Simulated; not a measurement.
**Scatterers in a linear Hf chain**

Which defect blocks the current most, and in which spin?

Method: DFT PBE, plane waves, PAW; relaxation of a chain's period, in the first sound run; inputs show where later runs differ.

## 1. The starting structure

The cell holds 1 atom: 1 Hf. Its edges and angles: a = 7.500 Å, b = 7.500 Å, c = 3.255 Å, α = 90.0°, β = 90.0°, γ = 90.0°. Vacuum lies along a and b. The structure's axis is c.

## 2. Relaxation of atoms and period

Band widths follow the bond lengths, so the chain is relaxed first. The atoms and the third cell vector are free; the box across stays fixed as vacuum. Moments are seeded so that a magnetic state can form if it lies lower. A Fermi-Dirac smearing is set since the result may be a metal. The pressure printed is a third of the stress's trace over the whole box, vacuum included; only the stress along the axis is relaxed.

The input, input.yaml:

```yaml
crystal:
  lattice:
    - [7.5, 0.0, 0.0]
    - [0.0, 7.5, 0.0]
    - [0.0, 0.0, 3.255]
  atoms:
    - { symbol: Hf, position: [0.5, 0.5, 0.0], spin: 1.0 }
magnetization:
  spin_polarized: true
kpoints:
  mp_grid: { grid: [1, 1, 25] }
scf:
  occupations: { method: fermi_dirac, width: 0.05 }
hamiltonian:
  xc: pbe
relax:
  cell: { fix: [a, b, alpha, beta, gamma] }
  max_steps: 60
```

Started as:

```
> dft run input.yaml --threads 4 --pin off --max-ram 8192MiB --backend cpu --events-out ev --progress --plain --runs-dir out
```

Numbers of over 12 decimals in the logs are rounded to 6 here.

Log:

```text
Engine: dft, aarch64-unknown-linux-gnu
Pseudopotentials: kind: paw
Pseudopotential: Hf, paw, valence charge 26, recommended cutoff 420 eV (normal), Hf.paw
Functional definition: PBE
  parameter kappa = 0.804
  parameter beta = 0.066725
  exchange = pbe_x(kappa = kappa, mu = beta*pi^2/3)
  correlation = pbe_c(beta = beta)
Crystal: 1 atoms, lattice volume = 183.094 Å³
Basis set: ecut = 420 eV, 3587 PW (Γ), exchange–correlation on 108×108×48 points (8 copies of the dense FFT grid, shifted against one another)
Bands: 18, of which v1, the nominal top of the filled ones, is band 13 counted from 1 (12 counted from 0)
Symmetry: 16 space group operations
Space group: P4/mmm (ITA 123), of the structure as read, at distance tolerance 5.7e-5 Å
Magnetic group: BNS 123.339 (UNI 999), of the structure as read, at distance tolerance 5.7e-5 Å
k-points: 13 of 25
Non-local potential: Hf, projectors of the file, l = 0: 3, l = 1: 2, l = 2: 2, l = 3: 3
PAW form: soft (Blöchl's): semilocal exchange-correlation on the pseudo side does not see the compensation charge
PAW one-centre angular grid: Hf, 590 points (default); XC on 64 Gauss nodes
Initial density: superposition of atomic densities (neutral atoms: chi_scale 0, normalization atom)
Starting moments: Σ|m| = 1 μB on 1 of 1 site
Initial wavefunctions: pseudopotential atomic-orbital guess
Functional: x = pbe(κ = 0.804, μ = 0.219515), c = pbe(β = 0.066725)
SCF iter   1: F=—  HF=-15716.484122 eV  |F-HF|=—  |Δ(HF+E_count)|=         —  Δρ=1.04e-2 (↑1.04e-2 ↓7.28e-3)  dr2=9.14e-1  dr2_m=1.10e-2  M=1.057 μB ∫|m|=1.057 μB  β_m=0.30  ethr=3.10e-3  ⟨swp⟩=4.8  Hψ=1968  notcnv=0
Mixer restart at iter 1: flushing history
preconditioner: auto → LDOS  [metal: Δε(μ)=0.048 eV  Ē_g=11.971 eV  σ=0.050 eV  W_gap=0.23  n_scr=22 (ndim 8)  ℏωp=11.6 eV  f_vac=0.642  D(μ)=4.92/eV (n_scr^D=30)]
spin=Collinear: LDOS preconditioning applied to the charge; magnetization (m = ρ↑ − ρ↓) channel mixes plain (no charge-response kernel on spin).
SCF iter   2: F=—  HF=-15716.428983 eV  |F-HF|=—  |Δ(HF+E_count)|=   5.51e-2  Δρ=6.89e-3 (↑6.89e-3 ↓5.04e-3)  dr2=4.48e-1  dr2_m=5.14e-3  M=1.089 μB ∫|m|=1.089 μB  β_m=0.59  ethr=3.10e-3  ⟨swp⟩=1.7  Hψ=704  notcnv=0
SCF iter   3: F=—  HF=-15716.358791 eV  |F-HF|=—  |Δ(HF+E_count)|=   7.02e-2  Δρ=2.49e-3 (↑2.45e-3 ↓2.49e-3)  dr2=3.00e-2  dr2_m=1.15e-3  M=1.181 μB ∫|m|=1.181 μB  β_m=0.80  ethr=1.72e-3  ⟨swp⟩=2.1  Hψ=668  notcnv=0
SCF iter   4: F=—  HF=-15716.436070 eV  |F-HF|=—  |Δ(HF+E_count)|=         —  Δρ=2.30e-3 (↑2.30e-3 ↓1.67e-3)  dr2=6.91e-3  dr2_m=4.93e-3  M=1.435 μB ∫|m|=1.435 μB  β_m=0.80  ethr=1.16e-4  ⟨swp⟩=2.3  Hψ=902  notcnv=0
Mixer restart at iter 4: flushing history
SCF iter   5: F=—  HF=-15716.446888 eV  |F-HF|=—  |Δ(HF+E_count)|=   1.08e-2  Δρ=2.01e-3 (↑2.01e-3 ↓1.76e-3)  dr2=3.68e-3  dr2_m=4.50e-3  M=1.612 μB ∫|m|=1.612 μB  β_m=0.80  ethr=2.66e-5  ⟨swp⟩=2.1  Hψ=939  notcnv=0
SCF iter   6: F=—  HF=-15716.454942 eV  |F-HF|=—  |Δ(HF+E_count)|=   8.05e-3  Δρ=2.45e-3 (↑2.45e-3 ↓2.30e-3)  dr2=4.66e-3  dr2_m=8.11e-3  M=1.819 μB ∫|m|=1.819 μB  β_m=0.45  ethr=1.42e-5  ⟨swp⟩=2.5  Hψ=948  notcnv=0
SCF iter   7: F=-15716.481150 eV  HF=-15716.475742 eV  |F-HF|=5.41e-3  |Δ(HF+E_count)|=   2.08e-2  Δρ=3.19e-3 (↑3.05e-3 ↓3.19e-3)  dr2=6.70e-3  dr2_m=1.47e-2  M=2.187 μB ∫|m|=2.187 μB  β_m=0.27  ethr=1.42e-5  ⟨swp⟩=2.0  Hψ=920  notcnv=0
SCF iter   8: F=-15716.496361 eV  HF=-15716.490664 eV  |F-HF|=5.70e-3  |Δ(HF+E_count)|=   1.49e-2  Δρ=2.37e-3 (↑2.37e-3 ↓2.35e-3)  dr2=4.43e-3  dr2_m=8.41e-3  M=2.376 μB ∫|m|=2.376 μB  β_m=0.87  ethr=1.42e-5  ⟨swp⟩=2.0  Hψ=879  notcnv=0
SCF iter   9: F=-15716.502762 eV  HF=-15716.501716 eV  |F-HF|=1.05e-3  |Δ(HF+E_count)|=   1.11e-2  Δρ=9.97e-4 (↑8.31e-4 ↓9.97e-4)  dr2=5.28e-4  dr2_m=1.28e-3  M=2.463 μB ∫|m|=2.463 μB  β_m=0.93  ethr=1.42e-5  ⟨swp⟩=2.0  Hψ=921  notcnv=0
SCF iter  10: F=-15716.503164 eV  HF=-15716.502975 eV  |F-HF|=1.89e-4  |Δ(HF+E_count)|=   1.26e-3  Δρ=7.13e-4 (↑5.73e-4 ↓7.13e-4)  dr2=2.75e-4  dr2_m=6.29e-4  M=2.471 μB ∫|m|=2.471 μB  β_m=0.96  ethr=2.03e-6  ⟨swp⟩=2.6  Hψ=791  notcnv=0
SCF iter  11: F=-15716.503343 eV  HF=-15716.503323 eV  |F-HF|=2.02e-5  |Δ(HF+E_count)|=   3.48e-4  Δρ=1.99e-4 (↑1.21e-4 ↓1.99e-4)  dr2=1.76e-5  dr2_m=4.01e-5  M=2.475 μB ∫|m|=2.475 μB  β_m=0.98  ethr=1.06e-6  ⟨swp⟩=2.0  Hψ=784  notcnv=0
SCF iter  12: F=-15716.503366 eV  HF=-15716.503365 eV  |F-HF|=1.12e-6  |Δ(HF+E_count)|=   4.14e-5  Δρ=2.56e-5 (↑2.28e-5 ↓2.56e-5)  dr2=1.11e-6  dr2_m=6.80e-7  M=2.476 μB ∫|m|=2.476 μB  β_m=0.99  ethr=6.78e-8  ⟨swp⟩=2.4  Hψ=846  notcnv=0
SCF iter  13: F=-15716.503367 eV  HF=-15716.503367 eV  |F-HF|=3.91e-7  |Δ(HF+E_count)|=   1.90e-6  Δρ=1.97e-5 (↑1.97e-5 ↓1.17e-5)  dr2=4.41e-7  dr2_m=3.06e-7  M=2.476 μB ∫|m|=2.476 μB  β_m=1.00  ethr=4.26e-9  ⟨swp⟩=2.1  Hψ=818  notcnv=0
SCF iter  14: F=-15716.503367 eV  HF=-15716.503367 eV  |F-HF|=2.47e-7  |Δ(HF+E_count)|=   3.23e-7  Δρ=1.74e-5 (↑1.74e-5 ↓1.24e-5)  dr2=3.12e-7  dr2_m=3.11e-7  M=2.476 μB ∫|m|=2.476 μB  β_m=0.96  ethr=1.70e-9  ⟨swp⟩=2.6  Hψ=845  notcnv=0
SCF iter  15: F=-15716.503367 eV  HF=-15716.503367 eV  |F-HF|=1.60e-7  |Δ(HF+E_count)|=   2.50e-7  Δρ=1.32e-5 (↑1.32e-5 ↓1.15e-5)  dr2=1.57e-7  dr2_m=2.15e-7  M=2.476 μB ∫|m|=2.476 μB  β_m=0.97  ethr=1.20e-9  ⟨swp⟩=2.5  Hψ=836  notcnv=0
SCF iter  16: F=-15716.503367 eV  HF=-15716.503367 eV  |F-HF|=1.19e-8  |Δ(HF+E_count)|=   2.54e-7  Δρ=2.12e-6 (↑2.12e-6 ↓1.30e-6)  dr2=6.22e-9  dr2_m=2.43e-9  M=2.475 μB ∫|m|=2.475 μB  β_m=0.85  ethr=6.05e-10  ⟨swp⟩=2.0  Hψ=828  notcnv=0
SCF iter  17: F=-15716.503367 eV  HF=-15716.503367 eV  |F-HF|=8.24e-10  |Δ(HF+E_count)|=   3.32e-9  Δρ=6.29e-7 (↑6.29e-7 ↓4.16e-7)  dr2=1.03e-9  dr2_m=2.85e-10  M=2.475 μB ∫|m|=2.475 μB  ethr=2.39e-11  ⟨swp⟩=2.1  Hψ=1661  notcnv=0
at 2 of the mixer's solves, the last at iteration 7, it left a direction of its history that read negative out of its fit and stepped the other way along it
SCF 1 converged in 17 iterations: F = -15716.503367 eV  dr2 = 1.03e-9
  greatest PAW one-centre occupation: 0.999 electrons in one spin orbital (limit 2), on the Hf atom at site 0 (counted from 0), in its partial waves of l = 0
relax step   1: F+E_penalty+E_count = -15716.50336740 eV  Δ(F+E_penalty+E_count) = +0.000e0 eV  max|allowed force component| = 0.000e0 eV/Å  Δτ_max = 0.0000 Å  P = -1.205 GPa  Ω = 183.094 Å³  fix = [a, b, alpha, beta, gamma]  reactions: a -0.323, b -0.323 GPa  (17 SCF iters, dr2 threshold 1.00e-7 eV, accepted)
Crystal: 1 atoms, lattice volume = 174.232 Å³
[...]
WARN: the starting moments were not kept: the SCF closed with an absolute magnetisation of 2.3e-5 μB, where they sum to 1 μB in size (1 site). That is at most 0.1 of that sum. Measured as dr2_m measures the in/out step, that magnetisation stands 5.8e-11 eV from none, at or under the dr2_threshold of 1.0e-7 eV: it is no larger than a step whose dr2_m would equal this threshold. The system may hold no moment; this SCF  [...]
SCF 3 converged in 15 iterations: F = -15716.893998 eV  dr2 = 8.33e-11
relax step   3: F+E_penalty+E_count = -15716.89399760 eV  Δ(F+E_penalty+E_count) = -2.482e-1 eV  max|allowed force component| = 0.000e0 eV/Å  Δτ_max = 0.0000 Å  P = -1.539 GPa  Ω = 165.306 Å³  energy of the carried Pulay correction = +7.454e-4 eV  fix = [a, b, alpha, beta, gamma]  reactions: a -0.341, b -0.341 GPa  (15 SCF iters, dr2 threshold 1.00e-7 eV, accepted)
[...]
relax step   4: F+E_penalty+E_count = -15717.09061968 eV  Δ(F+E_penalty+E_count) = -1.966e-1 eV  max|allowed force component| = 0.000e0 eV/Å  Δτ_max = 0.0000 Å  P = -1.163 GPa  Ω = 156.380 Å³  energy of the carried Pulay correction = +1.140e-3 eV  fix = [a, b, alpha, beta, gamma]  reactions: a -0.345, b -0.345 GPa  (12 SCF iters, dr2 threshold 1.00e-7 eV, accepted)
[...]
relax step   5: F+E_penalty+E_count = -15717.17644064 eV  Δ(F+E_penalty+E_count) = -8.582e-2 eV  max|allowed force component| = 0.000e0 eV/Å  Δτ_max = 0.0000 Å  P = -0.371 GPa  Ω = 147.454 Å³  energy of the carried Pulay correction = +1.550e-3 eV  fix = [a, b, alpha, beta, gamma]  reactions: a -0.374, b -0.374 GPa  (22 SCF iters, dr2 threshold 1.00e-7 eV, accepted)
[...]
relax step   6: F+E_penalty+E_count = -15717.17786700 eV  Δ(F+E_penalty+E_count) = -1.426e-3 eV  max|allowed force component| = 0.000e0 eV/Å  Δτ_max = 0.0000 Å  P = -0.235 GPa  Ω = 146.112 Å³  energy of the carried Pulay correction = +1.613e-3 eV  fix = [a, b, alpha, beta, gamma]  reactions: a -0.377, b -0.377 GPa  (11 SCF iters, dr2 threshold 1.00e-7 eV, accepted)
[...]
relax step   7: F+E_penalty+E_count = -15717.17788346 eV  Δ(F+E_penalty+E_count) = -1.646e-5 eV  max|allowed force component| = 0.000e0 eV/Å  Δτ_max = 0.0000 Å  P = -0.251 GPa  Ω = 146.264 Å³  energy of the carried Pulay correction = +1.606e-3 eV  fix = [a, b, alpha, beta, gamma]  reactions: a -0.377, b -0.377 GPa  (8 SCF iters, dr2 threshold 6.29e-9 eV, accepted)
Basis set: ecut = 420 eV, 2873 PW (Γ), exchange–correlation on 108×108×36 points (8 copies of the dense FFT grid, shifted against one another)
Initial wavefunctions: pseudopotential atomic-orbital guess (no wavefunctions were taken with the density)
iter 1 solved again at ethr=3.72e-8 eV; its pass at ethr=3.10e-3 eV (dr2=9.68e-6 eV) is discarded
SCF iter   1: F=—  HF=-15717.177029 eV  |F-HF|=—  |Δ(HF+E_count)|=         —  Δρ=3.51e-5 (↑3.37e-5 ↓3.51e-5)  dr2=1.05e-6  dr2_m=3.31e-9  M=0.168 μB ∫|m|=0.168 μB  β_m=0.65  ethr=3.72e-8  ⟨swp⟩=4.0  Hψ=3614  notcnv=0
preconditioner: auto → LDOS  [metal: Δε(μ)=0.075 eV  Ē_g=12.050 eV  σ=0.050 eV  W_gap=0.36  n_scr=20 (ndim 8)  ℏωp=13.0 eV  f_vac=0.661  D(μ)=2.59/eV (n_scr^D=12)]
spin=Collinear: LDOS preconditioning applied to the charge; magnetization (m = ρ↑ − ρ↓) channel mixes plain (no charge-response kernel on spin).
SCF iter   2: F=—  HF=-15717.177029 eV  |F-HF|=—  |Δ(HF+E_count)|=   1.09e-7  Δρ=1.99e-5 (↑1.99e-5 ↓1.96e-5)  dr2=1.29e-6  dr2_m=2.51e-9  M=0.168 μB ∫|m|=0.168 μB  β_m=0.38  ethr=4.04e-9  ⟨swp⟩=2.8  Hψ=831  notcnv=0
SCF iter   3: F=—  HF=-15717.177027 eV  |F-HF|=—  |Δ(HF+E_count)|=   1.28e-6  Δρ=1.23e-5 (↑1.20e-5 ↓1.23e-5)  dr2=1.74e-7  dr2_m=1.52e-9  M=0.168 μB ∫|m|=0.168 μB  β_m=0.53  ethr=4.04e-9  ⟨swp⟩=2.1  Hψ=811  notcnv=0
SCF iter   4: F=—  HF=-15717.177028 eV  |F-HF|=—  |Δ(HF+E_count)|=   3.26e-7  Δρ=2.30e-6 (↑2.30e-6 ↓1.96e-6)  dr2=5.38e-9  dr2_m=8.34e-10  M=0.168 μB ∫|m|=0.168 μB  β_m=0.77  ethr=6.70e-10  ⟨swp⟩=2.0  Hψ=776  notcnv=0
SCF iter   5: F=—  HF=-15717.177028 eV  |F-HF|=—  |Δ(HF+E_count)|=   1.65e-8  Δρ=5.93e-7 (↑5.93e-7 ↓4.17e-7)  dr2=4.91e-10  dr2_m=2.62e-10  M=0.168 μB ∫|m|=0.168 μB  β_m=0.88  ethr=2.07e-11  ⟨swp⟩=2.0  Hψ=788  notcnv=0
SCF iter   6: F=—  HF=-15717.177028 eV  |F-HF|=—  |Δ(HF+E_count)|=  9.17e-10  Δρ=3.12e-7 (↑3.12e-7 ↓2.93e-7)  dr2=1.08e-10  dr2_m=1.08e-10  M=0.168 μB ∫|m|=0.168 μB  β_m=0.94  ethr=1.89e-12  ⟨swp⟩=2.0  Hψ=817  notcnv=0
SCF iter   7: F=—  HF=-15717.177028 eV  |F-HF|=—  |Δ(HF+E_count)|=  4.95e-10  Δρ=1.51e-7 (↑1.51e-7 ↓1.06e-7)  dr2=2.97e-11  dr2_m=1.58e-11  M=0.168 μB ∫|m|=0.169 μB  β_m=0.93  ethr=1.00e-12  ⟨swp⟩=2.2  Hψ=812  notcnv=0
SCF iter   8: F=-15717.177028 eV  HF=-15717.177028 eV  |F-HF|=3.64e-12  |Δ(HF+E_count)|=  8.00e-11  Δρ=3.91e-8 (↑3.91e-8 ↓2.46e-8)  dr2=6.28e-12  dr2_m=6.36e-13  M=0.168 μB ∫|m|=0.169 μB  ethr=1.00e-12  ⟨swp⟩=4.3  Hψ=2351  notcnv=0
SCF 8 converged in 8 iterations: F = -15717.177028 eV  dr2 = 6.28e-12
relax step   8: F+E_penalty+E_count = -15717.17702782 eV  Δ(F+E_penalty+E_count) = +8.556e-4 eV  max|allowed force component| = 0.000e0 eV/Å  Δτ_max = 0.0000 Å  P = -0.255 GPa  Ω = 146.264 Å³  fix = [a, b, alpha, beta, gamma]  reactions: a -0.380, b -0.380 GPa  stress off target by 4.91e-3 GPa on what of the cell is left free  SCF on the basis re-selected at this cell (its energy is not comparable with the rows above)  (8 SCF iters)
basis re-selected at this cell: Δ(F+E_penalty+E_count) = +8.556e-4 eV, ΔP = -0.003 GPa vs the last step (what re-selecting the basis moved, of the pressure what is left beyond the Pulay correction that the steps carried, after the strain that the cell walked since its last selection, with what the two solves' SCF thresholds leave and, on support functions, any second-order correction that the steps lacked; it is no measure of the basis error at this ecutwfc). The dense FFT grid was sized anew with the basis: this SCF ran on 54×54×18 points, the steps before it on 54×54×24, so part of this shift can come from that change (see relax.cell in the input reference). [rest of the remark cut]
SCF converged after 8 iterations
Magnetization: 0.1685 μB (13.0842 up, 12.9158 down)
Absolute magnetization: 0.1694 μB (∫|ρ↑−ρ↓|, with the PAW one-centre terms)
Spin contamination: 0.0007 ħ² per cell (⟨S²⟩ above its minimum at these occupations)
Per-site moments (μB) at R_I (Å): [(0.063028, 1.072600)]
Free energy (F): -15717.177028 eV
Harris-Foulkes:  -15717.177028 eV  (|F-HF|=3.64e-12)
Internal energy: -15717.155001 eV  (E = F + TS)
E sigma→0 (E₀):  -15717.166015 eV
Entropy (-TS):   -0.022027 eV (-22.027 meV/atom)
Fermi energy:    0.372982 eV
--- Per-component energies (eV) ---
  E_band       = -484.090539
  E_kinetic    = 425.903339
  E_local      = -11772.778725  (includes V_loc(G=0)·N_el)
  E_nonlocal   = -1244.502471
  E_hartree    = 5474.325610
  E_xc         = -297.834905
  E_vxc        = -263.012714  (∫ρ·V_xc dr)
  E_paw        = -6927.759997  (= ΣΔE_a)
  E_vpaw       = 1421.649148  (= ΣTr[D̂ρ^β])
  E_aug_tail   = -0.000001  (compensation charges beyond the density's cutoff)
  E_ewald      = -1374.507851
  E_smearing   = -0.022027  (= −TS)
  E_closure    = -0.000000  (closes the sum)
  Σ components = -15717.177028   (vs F -15717.177028, Δ=0.00e0)
--- Forces (eV/Å), atoms counted from 1 ---
  atom   1  Hf     0.00000000     0.00000000     0.00000000
  max |Σ_I F_I| component: 5.05e-29 eV/Å
--- Stress (GPa, compression-positive) ---
       -0.379568       0.000000       0.000000
        0.000000      -0.379568       0.000000
        0.000000       0.000000      -0.004913
  P = ⅓ Tr σ = -0.2547 GPa (-2.547 kbar)
--- Relaxed structure (7 steps of the walk, 7 accepted, 1 SCFs on fresh bases) ---
  F+E_penalty+E_count = -15717.17702782 eV   max|allowed force component| = 0.000e0 eV/Å   (the final SCF, on the basis selected at the relaxed cell)
  cell:  # Å, volume = 146.2636 Å³
    - [7.5, 0.0, 0.0]
    - [0.0, 7.5, 0.0]
    - [0.0, 0.0, 2.600243]
  atoms:
    - { symbol: Hf, position: [0.5, 0.5, 0.0] }
```

Run time: 17 s. Hardware: 4 threads of Arm Neoverse V2, shared host; peak memory 0.47 GiB.

Step by step:

| step | energy less that of the first step (eV) | largest force component (eV/Å) | pressure (GPa) | volume (Å³) |
| --- | --- | --- | --- | --- |
| 1 | 0.0000 | 0.0000 | -1.20 | 183.09 |
| 2 | -0.1424 | 0.0000 | -0.91 | 174.23 |
| 3 | -0.3906 | 0.0000 | -1.54 | 165.31 |
| 4 | -0.5873 | 0.0000 | -1.16 | 156.38 |
| 5 | -0.6731 | 0.0000 | -0.37 | 147.45 |
| 6 | -0.6745 | 0.0000 | -0.23 | 146.11 |
| 7 | -0.6745 | 0.0000 | -0.25 | 146.26 |
| 8* | -0.6737 | 0.0000 | -0.25 | 146.26 |

Relaxation steps marked * repeat the geometry before them on a plane-wave basis chosen anew for their cell, so energy and pressure can jump there.

| cell as run | before | after | change |
| --- | --- | --- | --- |
| c (Å) | 3.255 | 2.600 | -20.1 % |

Final coordinates:

```cif
data_structure
_symmetry_space_group_name_H-M 'P 1'
_symmetry_Int_Tables_number 1
_cell_length_a 7.5000
_cell_length_b 7.5000
_cell_length_c 2.6002
_cell_angle_alpha 90.000
_cell_angle_beta 90.000
_cell_angle_gamma 90.000
_cell_volume 146.26
loop_
_atom_site_label
_atom_site_type_symbol
_atom_site_fract_x
_atom_site_fract_y
_atom_site_fract_z
_atom_site_occupancy
Hf1 Hf 0.50000 0.50000 0.00000 1
```

This step gave:

- energy at zero smearing: -15717.1660 eV
- total moment: 0.1685 μB
- absolute moment: 0.1694 μB
- cell length along the wire: 2.600 Å

The cell's length comes to 2.600 Å with an absolute moment of 0.17 μB a cell. That is -20 % against the start, more than a small adjustment.

The cell shrank by 20.1 % in its periodic edges.

[end of part 1 of 6]

[Logs are printed without paths, hosts, clocks, repeated set-up lines and the standing remarks that a program may print on its own settings, such as how far it seeks lower states.]

[Hosts, paths, dates, database ids (printed as entryN), source tags and the programs' standing remarks are cut or masked in the printed files.]
